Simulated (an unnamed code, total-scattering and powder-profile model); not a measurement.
## The PDF of RbTi2

Space group I4/mmm (no. 139), a = 6.7889 Å, c = 4.5315 Å.

| site | atom | x | y | z |
| --- | --- | --- | --- | --- |
| 2b | Rb | 0 | 0 | 1/2 |
| 4d | Ti | 0 | 1/2 | 3/4 |

The structure is made up (other elements in a known structure type) and was relaxed with DFT (r2SCAN) in that symmetry; it need not be stable.

Simulated PDF in the usual small-box form: Gaussian pair peaks weighted by bi bj/⟨b⟩² (atomic numbers for X-rays), the baseline −4πρ₀r, resolution damping and a Fourier cut at Qmax. Settings: X-ray weights (bi = Z), Uiso Rb 0.0067, Ti 0.0078 Å², Qmax 27 Å⁻¹, Qdamp 0.02 Å⁻¹, Qbroad 0.017 Å⁻¹, δ₂ 0 Å², r up to 8.0 Å.

Q: Where are the maxima of G(r), and which pairs make the first ones?

| maximum (Å) | G (Å⁻²) | heaviest pairs near it |
| --- | --- | --- |
| 2.26 | 0.4 | Ti–Ti 2.266 Å, 2 per Ti on average |
| 3.58 | 4.2 | Rb–Ti 3.578 Å, 8 per Rb on average |

Weights bi bj/⟨b⟩² an atom pair: Rb–Rb 1.88, Rb–Ti 1.12, Ti–Ti 0.66.

Maxima of clear prominence from the shortest distance on, r in Å (G in Å⁻²): 2.26 (0.4), 3.58 (4.2), 4.79 (3.6), 5.31 (3.4), 6.64 (3.2), 7.67 (2.3).

Run time: 23 s on 4 threads of AMD EPYC 9R45 (Zen 5), shared host (unnamed code, cell relaxation, r2SCAN, RbTi2, 3 atoms, k-mesh 7×7×7, cutoff 500 eV).

[A formula made up here can match a known compound.]
